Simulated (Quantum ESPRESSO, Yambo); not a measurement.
Planning a run of Quantum ESPRESSO 7.5 on SnS2 (1T monolayer). The input:

```
&control
  calculation = 'scf'
  prefix = 'x'
  outdir = 'o'
  pseudo_dir = 'pseudo'
/
&system
  ibrav = 0
  nat = 3
  ntyp = 2
  ecutwfc = 84.0
  nbnd = 22
  force_symmorphic = .true.
/
&electrons
  conv_thr = 1e-10
  electron_maxstep = 80
  mixing_beta = 0.5
/
ATOMIC_SPECIES
  Sn 118.71 Sn.upf
  S 32.06 S.upf
CELL_PARAMETERS angstrom
  3.7049653027 -0.0000000002 0.0000000000
  -1.8524826512 3.2085940724 0.0000000000
  0.0000000000 0.0000000000 15.0000000000
ATOMIC_POSITIONS crystal
  Sn 0.0000000000 0.0000000000 0.5000000000
  S 0.3333333333 0.6666666667 0.5986856542
  S 0.6666666667 0.3333333333 0.4013143458
K_POINTS automatic
  9 9 1 0 0 0
```

```sh
OMP_NUM_THREADS=1 mpirun -n 8 pw.x -nk 8 -in pw.in > pw.out
```

Estimate wall time and host memory on 8 MPI ranks of Arm Neoverse V2, shared host.

It took 19 s; on shared hardware allow 9.4 s to 38 s. Peak host memory was 1.1 GiB.

[Paths, hosts, dates, memory and timing lines, banners, echoed tables and standing remarks are left out of the program output.]

[Logs are printed without paths, hosts, clocks, repeated set-up lines and the standing remarks that a program may print on its own settings, such as how far it seeks lower states.]

[Runs of the session that timed out or met a known fault of the program may be left out.]

[Hosts, paths, dates, database ids (printed as entryN), source tags and the programs' standing remarks are cut or masked in the printed files.]
